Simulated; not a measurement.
# Sc(0001) + 4 layers Zr(0001) / 4.0 Å vacuum / Sc(0001): current against voltage

Wanted: I(V), the biased transmission and the potential profile of Sc(0001) + 4 layers Zr(0001) / 4.0 Å vacuum / Sc(0001).

Main program and level: unnamed code; plane-wave DFT, PBE, PAW files; density and current solved under bias between two reservoirs (Landauer), atoms on ideal sites; PAW set soft_1.

## (1) The starting structure

The cell holds 24 atoms: 20 Sc and 4 Zr. Cell: a = 3.309 Å, b = 3.309 Å, c = 75.323 Å, α = 90.0°, β = 90.0°, γ = 120.0°. It derives from Sc and Zr. Regions: left lead, 14 atoms (10 Sc and 4 Zr); right lead, 10 atoms (10 Sc). Vacuum lies along c.

## (2) The bias sweep

The density is solved on a 7×7 mesh with one point along the slab's normal, since vacuum closes the cell; the transmission takes a finer 14×14 mesh, because tunnelling weighs small parts of the zone. The current is taken at 300 K, and the energy step of 0.036 eV resolves that Fermi function; the density is filled with the wider smearing of 0.1 eV, which the coarser mesh needs. The outer part of each lead acts as a reservoir. Both signs of the bias are run because the two electrodes differ.

Input file input.yaml:

```yaml
crystal:
  lattice:
    - [3.3088, 0.0, 0.0]
    - [-1.6544, 2.865504856, 0.0]
    - [0.0, 0.0, 75.3229710622]
  atoms:
    - { symbol: Sc, position: [0.3333333333, 0.6666666667, 0.0929331371] }
    - { symbol: Sc, position: [0.6666666667, 0.3333333333, 0.127902549] }
    - { symbol: Sc, position: [0.3333333333, 0.6666666667, 0.1628719609] }
    - { symbol: Sc, position: [0.6666666667, 0.3333333333, 0.1978413728] }
    - { symbol: Sc, position: [0.3333333333, 0.6666666667, 0.2328107847] }
    - { symbol: Sc, position: [0.6666666667, 0.3333333333, 0.2677801966] }
    - { symbol: Sc, position: [0.3333333333, 0.6666666667, 0.3027496085] }
    - { symbol: Sc, position: [0.6666666667, 0.3333333333, 0.3377190204] }
    - { symbol: Sc, position: [0.3333333333, 0.6666666667, 0.3726884323] }
    - { symbol: Sc, position: [0.6666666667, 0.3333333333, 0.4076578442] }
    - { symbol: Zr, position: [0.3333333333, 0.6666666667, 0.4414418295] }
    - { symbol: Zr, position: [0.6666666667, 0.3333333333, 0.4740403884] }
    - { symbol: Zr, position: [0.3333333333, 0.6666666667, 0.5066389472] }
    - { symbol: Zr, position: [0.6666666667, 0.3333333333, 0.539237506] }
    - { symbol: Sc, position: [0.6666666667, 0.3333333333, 0.5923421558] }
    - { symbol: Sc, position: [0.3333333333, 0.6666666667, 0.6273115677] }
    - { symbol: Sc, position: [0.6666666667, 0.3333333333, 0.6622809796] }
    - { symbol: Sc, position: [0.3333333333, 0.6666666667, 0.6972503915] }
    - { symbol: Sc, position: [0.6666666667, 0.3333333333, 0.7322198034] }
    - { symbol: Sc, position: [0.3333333333, 0.6666666667, 0.7671892153] }
    - { symbol: Sc, position: [0.6666666667, 0.3333333333, 0.8021586272] }
    - { symbol: Sc, position: [0.3333333333, 0.6666666667, 0.8371280391] }
    - { symbol: Sc, position: [0.6666666667, 0.3333333333, 0.872097451] }
    - { symbol: Sc, position: [0.3333333333, 0.6666666667, 0.9070668629] }
kpoints:
  mp_grid: { grid: [7, 7, 1] }
hamiltonian:
  xc: pbe
  pseudopotentials: { kind: paw, paw: { folder: soft_1 } }
scf:
  occupations: { method: fermi_dirac, width: 0.1 }
  max_iter: 80
output:
  current_voltage:
    leads: [[4, 6], [18, 20]]
    bias: [0.5, -0.5, 1.0, -1.0]
    kmesh: [14, 14]
    de: 0.036
    electrode_ends: [13, 14]
  write_potential: true
  write_density: true
  volumetric_format: npy
  elf: true
```

Command:

```
$ dft run input.yaml --threads 4 --pin off --max-ram 15360MiB --backend cpu --events-out ev --progress --plain --runs-dir out
```

Numbers of over 12 decimals in the logs are rounded to 6 here.

The program printed:

```text
Engine: dft, aarch64-unknown-linux-gnu
Pseudopotentials: kind: paw
Pseudopotential: Sc, paw, valence charge 11, recommended cutoff 420 eV (normal), soft_1/Sc.paw
Pseudopotential: Zr, paw, valence charge 12, recommended cutoff 420 eV (normal), soft_1/Zr.paw
Functional definition: PBE
  parameter kappa = 0.804
  parameter beta = 0.066725
  exchange = pbe_x(kappa = kappa, mu = beta*pi^2/3)
  correlation = pbe_c(beta = beta)
Crystal: 24 atoms, lattice volume = 714.166 Å³
Basis set: ecut = 420 eV, 14195 PW (Γ)
Bands: 161, of which v1, the nominal top of the filled ones, is band 134 counted from 1 (133 counted from 0)
Symmetry: 6 space group operations
Space group: P3m1 (ITA 156), of the structure as read, at distance tolerance 8.9e-5 Å
k-points: 8 of 49 (time reversal used)
Non-local potential: Sc, projectors of the file, l = 0: 3, l = 1: 2, l = 2: 3, l = 3: 1
Non-local potential: Zr, projectors of the file, l = 0: 3, l = 1: 2, l = 2: 2, l = 3: 1
PAW form: soft (Blöchl's): semilocal exchange-correlation on the pseudo side does not see the compensation charge
PAW one-centre angular grid: Sc, 590 points (default); XC on 64 Gauss nodes
PAW one-centre angular grid: Zr, 590 points (default); XC on 64 Gauss nodes
Initial density: superposition of atomic densities (neutral atoms: chi_scale 0, normalization atom)
Initial wavefunctions: pseudopotential atomic-orbital guess
Functional: x = pbe(κ = 0.804, μ = 0.219515), c = pbe(β = 0.066725)
SCF iter   1: F=—  HF=-59456.288645 eV  |F-HF|=—  |Δ(HF+E_count)|=         —  Δρ=3.37e-2  dr2=8.71e2  ethr=3.10e-3  ⟨swp⟩=10.5  Hψ=6302  notcnv=0
preconditioner: auto → LDOS  [metal: Δε(μ)=0.018 eV  Ē_g=2.322 eV  σ=0.100 eV  W_gap=0.05  n_scr=156 (ndim 8)  ℏωp=12.1 eV  f_vac=0.133  D(μ)=41.03/eV (n_scr^D=418)  β→1.0]
SCF iter   2: F=—  HF=-59462.521738 eV  |F-HF|=—  |Δ(HF+E_count)|=    6.23e0  Δρ=5.12e-2  dr2=3.58e3  ethr=3.10e-3  ⟨swp⟩=16.1  Hψ=12369  notcnv=0  defer=2  recentre
SCF iter   3: F=—  HF=-59452.000251 eV  |F-HF|=—  |Δ(HF+E_count)|=    1.05e1  Δρ=2.04e-2  dr2=2.81e2  ethr=3.10e-3  ⟨swp⟩=12.4  Hψ=5807  notcnv=0  defer=2
SCF iter   4: F=—  HF=-59450.045661 eV  |F-HF|=—  |Δ(HF+E_count)|=    1.95e0  Δρ=4.36e-3  dr2=4.48e0  ethr=3.10e-3  ⟨swp⟩=9.2  Hψ=3688  notcnv=0  defer=3
SCF iter   5: F=—  HF=-59449.919554 eV  |F-HF|=—  |Δ(HF+E_count)|=   1.26e-1  Δρ=2.75e-3  dr2=1.18e0  ethr=1.67e-3  ⟨swp⟩=4.2  Hψ=1779  notcnv=0  defer=2
SCF iter   6: F=—  HF=-59449.974841 eV  |F-HF|=—  |Δ(HF+E_count)|=   5.53e-2  Δρ=2.53e-3  dr2=4.44e0  ethr=4.42e-4  ⟨swp⟩=3.4  Hψ=1706  notcnv=0  recentre
SCF iter   7: F=—  HF=-59449.919588 eV  |F-HF|=—  |Δ(HF+E_count)|=   5.53e-2  Δρ=7.22e-4  dr2=2.95e-1  ethr=4.42e-4  ⟨swp⟩=1.9  Hψ=1442  notcnv=0
SCF iter   8: F=—  HF=-59449.889404 eV  |F-HF|=—  |Δ(HF+E_count)|=   3.02e-2  Δρ=3.16e-4  dr2=2.54e-2  ethr=1.10e-4  ⟨swp⟩=3.1  Hψ=1572  notcnv=0
SCF iter   9: F=—  HF=-59449.887634 eV  |F-HF|=—  |Δ(HF+E_count)|=   1.77e-3  Δρ=1.89e-4  dr2=1.01e-2  ethr=9.47e-6  ⟨swp⟩=5.8  Hψ=2456  notcnv=0  defer=1
SCF iter  10: F=—  HF=-59449.887954 eV  |F-HF|=—  |Δ(HF+E_count)|=   3.20e-4  Δρ=6.19e-5  dr2=3.96e-4  ethr=3.76e-6  ⟨swp⟩=2.0  Hψ=1684  notcnv=0
SCF iter  11: F=—  HF=-59449.888014 eV  |F-HF|=—  |Δ(HF+E_count)|=   6.04e-5  Δρ=1.80e-5  dr2=8.81e-6  ethr=1.48e-7  ⟨swp⟩=9.6  Hψ=2717  notcnv=1
SCF iter  12: F=—  HF=-59449.888011 eV  |F-HF|=—  |Δ(HF+E_count)|=   3.14e-6  Δρ=7.74e-6  dr2=2.24e-5  ethr=3.29e-9  ⟨swp⟩=10.9  Hψ=3050  notcnv=2
SCF iter  13: F=—  HF=-59449.888011 eV  |F-HF|=—  |Δ(HF+E_count)|=   4.14e-7  Δρ=2.68e-6  dr2=3.76e-6  ethr=3.29e-9  ⟨swp⟩=7.1  Hψ=1608  notcnv=2
SCF iter  14: F=—  HF=-59449.888010 eV  |F-HF|=—  |Δ(HF+E_count)|=   1.00e-6  Δρ=1.31e-6  dr2=2.27e-7  ethr=1.40e-9  ⟨swp⟩=29.0  Hψ=2575  notcnv=0
SCF iter  15: F=-59449.888010 eV  HF=-59449.888010 eV  |F-HF|=1.08e-9  |Δ(HF+E_count)|=   3.73e-7  Δρ=4.11e-7  dr2=3.30e-9  ethr=3.73e-11  ⟨swp⟩=27.2  Hψ=5349  notcnv=0
SCF 1 converged in 15 iterations: F = -59449.888010 eV  dr2 = 3.30e-9
[...]
bias +0 V, iteration  1: dr2 2.39e-3 eV, mean Fermi level 7.5465 eV
bias +0 V, iteration  2: dr2 6.95e-4 eV, mean Fermi level 7.5479 eV
bias +0 V, iteration  3: dr2 1.24e-4 eV, mean Fermi level 7.5476 eV
bias +0 V, iteration  4: dr2 4.61e-5 eV, mean Fermi level 7.5479 eV
bias +0 V, iteration  5: dr2 4.03e-6 eV, mean Fermi level 7.5480 eV
bias +0 V, iteration  6: dr2 1.32e-7 eV, mean Fermi level 7.5481 eV
bias +0 V, iteration  7: dr2 1.59e-8 eV, mean Fermi level 7.5481 eV
bias +0.5 V, iteration  1: dr2 2.04e3 eV, mean Fermi level 7.5306 eV
bias +0.5 V, iteration  2: dr2 1.35e2 eV, mean Fermi level 7.5115 eV
bias +0.5 V, iteration  3: dr2 6.84e0 eV, mean Fermi level 7.5175 eV
bias +0.5 V, iteration  4: dr2 6.71e-2 eV, mean Fermi level 7.5150 eV
bias +0.5 V, iteration  5: dr2 1.04e-2 eV, mean Fermi level 7.5162 eV
bias +0.5 V, iteration  6: dr2 5.30e-3 eV, mean Fermi level 7.5162 eV
bias +0.5 V, iteration  7: dr2 4.15e-4 eV, mean Fermi level 7.5163 eV
[...]
bias -1 V, iteration  8: dr2 7.93e-6 eV, mean Fermi level 7.6081 eV
bias -1 V, iteration  9: dr2 1.70e-6 eV, mean Fermi level 7.6081 eV
bias -1 V, iteration 10: dr2 1.99e-6 eV, mean Fermi level 7.6081 eV
bias -1 V, iteration 11: dr2 8.61e-7 eV, mean Fermi level 7.6081 eV
bias -1 V, iteration 12: dr2 3.60e-8 eV, mean Fermi level 7.6081 eV
transmission: 122 of 1200 steps passed
transmission: 246 of 1200 steps passed
[...]
transmission: 1200 of 1200 steps passed
WARN: The output density's exchange-correlation potential varies sharply where the density is thin. Do not read a vacuum level from v_tot or v_xc, or from such a field of the output density. On a cell that repeats whose density bears no net charge and no dipole along the vacuum's axis use v_es (v_loc + v_h of the components); under efield.dipole_correction with no amplitude use v_es + v_field, which holds any externa [...]
SCF converged after 15 iterations
Free energy (F): -59449.888010 eV
Harris-Foulkes:  -59449.888010 eV  (|F-HF|=1.08e-9)
Internal energy: -59448.382425 eV  (E = F + TS)
E sigma→0 (E₀):  -59449.135218 eV
Entropy (-TS):   -1.505585 eV (-62.733 meV/atom)
Fermi energy:    7.546828 eV
--- Per-component energies (eV) ---
  E_band       = -4460.714624
  E_kinetic    = 5373.931533
  E_local      = -224309.648230  (includes V_loc(G=0)·N_el)
  E_nonlocal   = 3169.837193
  E_hartree    = 108981.109464
  E_xc         = -2314.079685
  E_vxc        = -2812.466621  (∫ρ·V_xc dr)
  E_paw        = -31674.914913  (= ΣΔE_a)
  E_vpaw       = -3844.606631  (= ΣTr[D̂ρ^β])
  E_aug_tail   = 0.000768  (compensation charges beyond the density's cutoff)
  E_ewald      = 81325.381446
  E_smearing   = -1.505585  (= −TS)
  E_closure    = 0.000000  (closes the sum)
  Σ components = -59449.888010   (vs F -59449.888010, Δ=0.00e0)
--- Band table (eV; the first three rows and the last of 8) ---
  k-point 0: bands = [... 130 lower, 8.1392, 8.1392, 8.1505, 8.1505, 8.2289, 8.2615, 8.3461, 8.4520, ... 23 higher]
  k-point 1: bands = [... 130 lower, 7.8014, 7.8730, 7.9110, 8.0368, 8.0767, 8.1938, 8.3225, 8.3350, ... 23 higher]
  k-point 2: bands = [... 130 lower, 7.4597, 7.5833, 7.6016, 7.7235, 7.7650, 7.8492, 7.8595, 7.8632, ... 23 higher]
  k-point 7: bands = [... 130 lower, 7.2247, 7.2769, 7.3127, 7.3228, 7.3451, 7.4044, 7.4323, 7.4493, ... 23 higher]
--- Current–voltage curve ---
  leads      : [4, 6] from 7.00 to 30.71 and [18, 20] from 44.62 to 68.32 Å, reservoirs outside 22.09 and 53.24
  electrodes : end at 40.62 and 44.62 Å
  density    : 439 bands, filled at a thermal energy of 1.000e-1 eV; current at 300 K
  bias (V)   current (A)   every other point   every other energy   edges, levels   drop (V)   electrons moved   misfit (meV)   iterations
        +0      0.0000e0            0.0000e0             0.0000e0        0.0000e0     +0.000            0.00e0           41.4   7
      +0.5     2.1714e-6           3.1687e-6            2.1609e-6       1.8814e-8     +0.455          -4.43e-3           60.5   11
      -0.5    -2.2395e-6          -2.3669e-6           -2.2609e-6       3.7476e-8     -0.459           8.59e-4           28.0   8
        +1     5.2192e-6           7.6464e-6            5.1800e-6       5.5820e-8     +0.889          -6.92e-3           88.5   11
        -1    -4.0240e-6          -4.1398e-6           -4.0768e-6       1.3952e-7     -0.913          -1.79e-3           52.1   12
  At 0 V the conductance is 1.3128e-5 S, 1.3846e14 S/m².
```

Wall time 34 min (4 threads of Arm Neoverse V1, shared host); peak memory 7 GiB.

In the SCF lines HF is the Harris–Foulkes energy and dr2 the Hartree energy of the density residual, in eV; the loop may stop once dr2 is under the threshold and the program's other checks hold. Hψ counts applications of the Hamiltonian.

Numbers from this step:

```
free energy                               : -59449.8880 eV
energy at zero smearing                   : -59449.1352 eV
Fermi energy                              : 7.547 eV
conductance at 0 V                        : 1.38e14 S/m²
conductance at 0 V per cell               : 0.1694 G₀
current at 0.5 V                          : 2.17e-6 A
voltage drop at 0.5 V                     : 0.4550 V
current at -0.5 V                         : -2.24e-6 A
voltage drop at -0.5 V                    : -0.4588 V
current at 1 V                            : 5.22e-6 A
voltage drop at 1 V                       : 0.8893 V
current at -1 V                           : -4.02e-6 A
voltage drop at -1 V                      : -0.9128 V
cell area                                 : 9.481 Å²
I/V at the lowest positive bias, per cell : 0.05605 G₀
```

Cell area 9.481 Å². Table of current through one cell, I by bias:

| bias (V) | current through one cell, I (μA) |
| --- | --- |
| -1.000 | -4.02 |
| -0.500 | -2.24 |
| 0.000 | 0 |
| 0.500 | 2.17 |
| 1.000 | 5.22 |

Curves for up to five of the biases; the window between the two Fermi levels is ±V/2. Table of transmission per spin, zone mean by energy, zero at the mean Fermi level; read off at these points:

| energy (eV) | 0 V | 0.5 V | -0.5 V | 1 V | -1 V |
| --- | --- | --- | --- | --- | --- |
| -0.792 | - | - | - | 0.0873 | 0.106 |
| -0.720 | - | - | - | 0.133 | 0.231 |
| -0.648 | - | - | - | 0.163 | 0.265 |
| -0.540 | - | 0.114 | 0.178 | 0.188 | 0.214 |
| -0.468 | - | 0.122 | 0.153 | 0.141 | 0.170 |
| -0.396 | - | 0.143 | 0.0534 | 0.157 | 0.155 |
| -0.324 | - | 0.181 | 0.112 | 0.148 | 0.0687 |
| -0.252 | 0.128 | 0.0652 | 0.144 | 0.143 | 0.00679 |
| -0.144 | 0.157 | 0.0937 | 0.104 | 0.00777 | 0.00205 |
| -0.072 | 0.170 | 0.0922 | 0.0535 | 0.0145 | 0.0107 |
| 0.000 | 0.180 | 0.0194 | 0.00260 | 0.0230 | 0.0175 |
| 0.072 | 0.147 | 0.0276 | 0.0179 | 0.0314 | 0.0170 |
| 0.144 | 0.0556 | 0.0266 | 0.0228 | 0.0419 | 0.0532 |
| 0.252 | 0.0814 | 0.0263 | 0.100 | 0.0459 | 0.0330 |
| 0.324 | - | 0.0555 | 0.0587 | 0.0345 | 0.0236 |
| 0.396 | - | 0.0541 | 0.0373 | 0.0386 | 0.0214 |
| 0.468 | - | 0.0171 | 0.0144 | 0.0503 | 0.0656 |
| 0.540 | - | 0.0593 | 0.00796 | 0.0959 | 0.122 |
| 0.648 | - | - | - | 0.205 | 0.127 |
| 0.720 | - | - | - | 0.178 | 0.113 |
| 0.792 | - | - | - | 0.123 | 0.0485 |

Table of open channels of the leads at 0 V, zone mean by energy, zero at the Fermi level:

| energy (eV) | channels left | channels right |
| --- | --- | --- |
| -0.288 | 1.07 | 1.07 |
| -0.252 | 1.13 | 1.13 |
| -0.216 | 1.16 | 1.16 |
| -0.180 | 1.19 | 1.19 |
| -0.144 | 1.22 | 1.22 |
| -0.108 | 1.38 | 1.38 |
| -0.072 | 1.38 | 1.38 |
| -0.036 | 1.44 | 1.44 |
| 0.000 | 1.44 | 1.44 |
| 0.036 | 1.41 | 1.41 |
| 0.072 | 1.38 | 1.38 |
| 0.108 | 1.26 | 1.26 |
| 0.144 | 1.29 | 1.29 |
| 0.180 | 0.980 | 0.980 |
| 0.216 | 0.582 | 0.582 |
| 0.252 | 0.582 | 0.582 |
| 0.288 | 0.582 | 0.582 |

The Hartree potential energy less that at 0 V, planar mean (0.5 V) oscillates, so the rows of the table below give means over windows of 5 Å about each position, cut where the curve ends. Its maxima inside the range that stand out by 2 % of the span (Å: eV): 5.6: 0.230, 34.5: 0.183, 36.7: 0.170, 43.2: 0.124, 48.1: -0.229. Its minima: 32.4: 0.160, 35.7: 0.153, 41.7: 0.0298, 47.0: -0.251, 69.9: -0.294.

Table of Hartree potential energy less that at 0 V, planar mean by z; means over each step:

| z (Å) | 0.5 V (eV) | -0.5 V (eV) | 1 V (eV) | -1 V (eV) |
| --- | --- | --- | --- | --- |
| 0 | 0.0392 | -0.0416 | 0.0880 | -0.0804 |
| 5 | 0.199 | -0.201 | 0.405 | -0.400 |
| 10 | 0.219 | -0.220 | 0.445 | -0.440 |
| 15 | 0.216 | -0.218 | 0.438 | -0.437 |
| 20 | 0.206 | -0.212 | 0.412 | -0.426 |
| 25 | 0.199 | -0.209 | 0.393 | -0.421 |
| 30 | 0.187 | -0.197 | 0.356 | -0.389 |
| 35 | 0.168 | -0.164 | 0.275 | -0.287 |
| 40 | 0.103 | -0.0850 | 0.174 | -0.161 |
| 45 | -0.120 | 0.147 | -0.208 | 0.253 |
| 50 | -0.244 | 0.239 | -0.469 | 0.465 |
| 55 | -0.261 | 0.257 | -0.512 | 0.512 |
| 60 | -0.277 | 0.276 | -0.546 | 0.551 |
| 65 | -0.282 | 0.280 | -0.556 | 0.561 |
| 70 | -0.269 | 0.267 | -0.529 | 0.534 |
| 75 | -0.117 | 0.114 | -0.224 | 0.231 |

Electrostatic potential energy in the ca plane at fractional y = 0.333, with atoms of Sc and Zr within 0.2 Å of it. With pseudopotentials it is smooth inside the atoms' cores, unlike the true potential.

Ten even steps from '0' (-51 eV) to '9' (11 eV), each cell a mean:
```
87545799988999864468999998766789999999998656
84101589999998620036899997412479999999986213
72000389999998500015899986200379999999984101
73000489999998510016899987300379999999985101
86323689999999742247999998644689999999987535
98767899888899886789999999877899998889998878
99999999876789999999999999999999987789999999
99999999866789999999999999999999987789999999
99888999877899988889999999988999988889999889
```
Columns run along c (16.0 Å, from fractional 0.46 to 0.67 of the cell; values clipped at the 3rd and 97th percentile), rows up along a (3.3 Å). Atoms in or near the plane, at fractional coordinates: Zr at (0.47, 0.67), Zr at (0.54, 0.67), Sc at (0.59, 0.67), Sc at (0.66, 0.67).

ELF in the ca plane at fractional y = 0.333, with atoms of Sc and Zr within 0.2 Å of it. It is the smooth field of the valence electrons, not physical close to the nuclei.

Ten even steps from '0' (0.07) to '9' (0.76), each cell a mean:
```
12676213211232147741023200355202421113311454
27989624655762499994012102877711676666305878
49738834889973694597102005823831799998317516
38869824777873596796012104855821688887316747
15898413333452279972013201577412543334303676
21343122112122124420134310022113210002320121
43212332134213432112355532112455101201353212
44323442244213543223455543223565102210465323
31111232122113212111245420001134200001441000
```
Columns run along c (16.0 Å, from fractional 0.46 to 0.67 of the cell), rows up along a (3.3 Å). Atoms in or near the plane, at fractional coordinates: Zr at (0.47, 0.67), Zr at (0.54, 0.67), Sc at (0.59, 0.67), Sc at (0.66, 0.67).

Valence density in the ca plane at fractional y = 0.333, with atoms of Sc and Zr within 0.2 Å of it. It is the smooth field of the valence electrons, not physical close to the nuclei.

Ten even steps from '0' (0.0 e/Å³) to '9' (8.2 e/Å³), each cell a mean:
```
00111000000000001100000000011000000000000010
01343100000000024420000000255200000000001463
02444200000000134431000000499400000000002797
02444100000000134430000000377300000000001685
00232000000000012210000000122100000000000231
00000000000000000000000000000000000000000000
00000000000000000000000000000000000000000000
00000000000000000000000000000000000000000000
00000000000000000000000000000000000000000000
```
Columns run along c (16.0 Å, from fractional 0.46 to 0.67 of the cell), rows up along a (3.3 Å). Atoms in or near the plane, at fractional coordinates: Zr at (0.47, 0.67), Zr at (0.54, 0.67), Sc at (0.59, 0.67), Sc at (0.66, 0.67).

The biased cycles converged, and the potential of a lead differs from one period to the next by at most 88 meV, more than the few hundredths of an eV wanted.

By hand: at 1 V the transmission averages 0.0660 per spin between −V/2 and V/2, so I ≈ G0 T V = 7.748×10⁻⁵ S × 0.0660 × 1 V = 5.1e-6 A, against 5.2e-6 A from the program's sum.

## (3) Slope of the curve

This step: plane-wave DFT, PBE, PAW files; density and current solved under bias between two reservoirs (Landauer), differences of the sweep; PAW set soft_1.

Table of dI/dV by differences by bias:

| bias (V) | dI/dV by differences (G0 a cell) |
| --- | --- |
| -0.750 | 0.0461 |
| -0.250 | 0.0578 |
| 0.250 | 0.0560 |
| 0.750 | 0.0787 |

Rectification, by row:

| \|V\| (V) | I(+V) / \|I(-V)\| |
| --- | --- |
| 0.5 | 0.9696 |
| 1 | 1.297 |

## (4) What came out

| Quantity | Value |
| --- | --- |
| conductance at 0 V | 1.4e14 S/m² |
| current density at -1 V | -4.24e13 A/m² |
| current density at -0.5 V | -2.36e13 A/m² |
| current density at 0.5 V | 2.29e13 A/m² |
| current density at 1 V | 5.50e13 A/m² |
| voltage drop at 1 V | 0.889 V |

**Reading.** The junction passes 5.5e13 A/m² at 1 V and has a conductance of 1.4e14 S/m² at 0 V. With 0.17 G0 per surface cell the junction lies between tunnelling and contact. 88.9 % of the bias falls between the cuts in the two leads at 1 V, the rest at the reservoirs. From 0.5 to 1 V in size, I/V changes by a factor of 1.2 on the positive branch (superlinear) and 0.90 on the negative one (near linear). The conductance at 0 V is 3.0 times I/V at 0.5 V: the 0 V transmission averaged over ±0.25 eV is 0.13; the step from there to 0.056 is the change of the transmission under bias. The leads' potential fails to repeat by up to 88 meV, more than the few hundredths of an eV wanted. On every other k-point the current differs by up to 47 % (at 1 V), so the mesh isn't converged. Zr(0001) is stretched by 2.4 % in plane to fit Sc(0001), at its own atomic volume.

[Logs are printed without paths, hosts, clocks, repeated set-up lines and the standing remarks that a program may print on its own settings, such as how far it seeks lower states.]

[Hosts, paths, dates, database ids (printed as entryN), source tags and the programs' standing remarks are cut or masked in the printed files.]
